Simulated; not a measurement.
Entries from a set of simulations; values are calculated unless marked as measured.

## 1T-BiSI monolayer in a perpendicular field

The cell holds 3 atoms: 1 I, 1 Bi and 1 S. Its edges and angles: a = 4.130 Å, b = 4.130 Å, c = 21.548 Å, α = 90.0°, β = 90.0°, γ = 120.0°. Vacuum lies along c.

```
I Bi S
1.0
     4.13041    0.00000    0.00000
    -2.06520    3.57704    0.00000
     0.00000    0.00000   21.54817
I Bi S
1 1 1
Direct
  0.66667 0.33333 0.41767
  0.00000 0.00000 0.51928
  0.33333 0.66667 0.58233
```

```
method                                                   : plane-wave DFT, PBE-D3(BJ), built-in PAW (and 4 further levels or steps)
program                                                  : unnamed code
settings of one run                                      : cutoff 420 eV, 12×12×1 k-mesh, smearing width 0.05 eV, 1 layers, stack 1T-BiSI monolayer
cost                                                     : 13 runs, 79 s in all on 4 threads of AMD EPYC 9R45, shared host (the runs of this entry)
notes                                                    : The program’s warnings: xc potential rough in thin density. Semilocal functionals give gaps that are too small, and excitons are not included. The field series itself is without spin-orbit coupling.
gap without field                                        : 2.00 eV
ionisation energy, upper face                            : 6.49 eV
electron affinity, upper face                            : 4.49 eV
step between the vacuum levels                           : 0.447 eV
equivalent conductor thickness, atoms held               : 5.50 Å
equivalent conductor thickness, atoms relaxed            : 5.63 Å
largest split over 2k that stays linear in k at 0 V/Å    : 1.80 eV Å
largest split over 2k that stays linear in k at -0.2 V/Å : 1.81 eV Å
```

The induced dipole equals that of a perfect conductor 5.50 Å thick, while the outer atoms lie 3.55 Å apart; an out-of-plane ε follows only once a thickness t is chosen, by 1 − 1/ε = 5.50 Å / t. The two faces differ: the vacuum level above lies 0.45 eV higher than the one below.

[Logs are printed without paths, hosts, clocks, repeated set-up lines and the standing remarks that a program may print on its own settings, such as how far it seeks lower states.]

[Hosts, paths, dates, database ids (printed as entryN), source tags and the programs' standing remarks are cut or masked in the printed files.]

[Maps of the electrostatic potential energy from the program leave out the sawtooth potential of an applied field or a dipole correction, so their vacuum need not be flat; planar profiles and work functions include it.]
